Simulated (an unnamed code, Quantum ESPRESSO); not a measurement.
Computed results, one entry a study.

**Evanescent states of NaCl, rock salt type, lattice constant set to 5.809 Å**

Symmetry: Fm-3m, No. 225, cubic system. Conventional cell: a = 5.809 Å, b = 5.809 Å, c = 5.809 Å, α = 90.00°, β = 90.00°, γ = 90.00°. Nearest to Na lie 6 Cl at 2.90 Å. Nearest to Cl lie 6 Na at 2.90 Å. Farther neighbours and most contacts between anions are not listed.

```
method                                                               : plane-wave DFT, LDA, PseudoDojo norm-conserving pseudopotentials (and 2 further levels or steps)
program                                                              : Quantum ESPRESSO 7.5 and the unnamed code
settings of one run                                                  : cutoff 76 Ry, fixed occupations, nbnd 20, SCF threshold 1.00e-9 Ry, dojo-sr-lda-0.4.1-standard potentials, 6×6×6 k-mesh
notes                                                                : A semilocal gap is too small, often by a third to a half and by more in narrow-gap crystals, so real barriers decay faster.
gap on the SCF mesh                                                  : 4.38 eV
smallest κ at mid-gap among the four k points, at the zone centre    : 0.358 Å⁻¹
peak of the smallest κ in the stop band at the zone centre           : 0.360 Å⁻¹
peak of the smallest κ in the stop band at (1/2, 0)                  : 0.631 Å⁻¹
peak of the smallest κ in the stop band at (1/4, 0)                  : 0.622 Å⁻¹
energy of the peak at the zone centre, over the highest filled level : 1.84 eV
peak at the zone centre by unnamed                                   : 0.359 Å⁻¹
```

With a gap of 4.38 eV on the mesh, the smallest κ at mid-gap among the four k points, at the zone centre is 0.358 Å⁻¹ (LDA, PseudoDojo norm-conserving). For a barrier with the Fermi level at mid-gap the slowest state found, at the zone centre, loses a factor of ten in probability every 3.2 Å or so.

Measured cost of this study's runs, whether or not they are used above (LDA, NaCl, 4 atoms), on shared hosts:

| program | run | k-mesh | cutoff | hardware | wall time |
| --- | --- | --- | --- | --- | --- |
| unnamed code | SCF and transmission | 6×6×6 | 420 eV | 2 threads of Arm Neoverse V1 | 20 s |

Each time is that of one step. Some steps read the files of earlier runs, which need not all be listed here.

[Logs are printed without paths, hosts, clocks, repeated set-up lines and the standing remarks that a program may print on its own settings, such as how far it seeks lower states.]

[Hosts, paths, dates, database ids (printed as entryN), source tags and the programs' standing remarks are cut or masked in the printed files.]

[Maps of the electrostatic potential energy from the unnamed code leave out the sawtooth potential of an applied field or a dipole correction, so their vacuum need not be flat; planar profiles and work functions include it.]
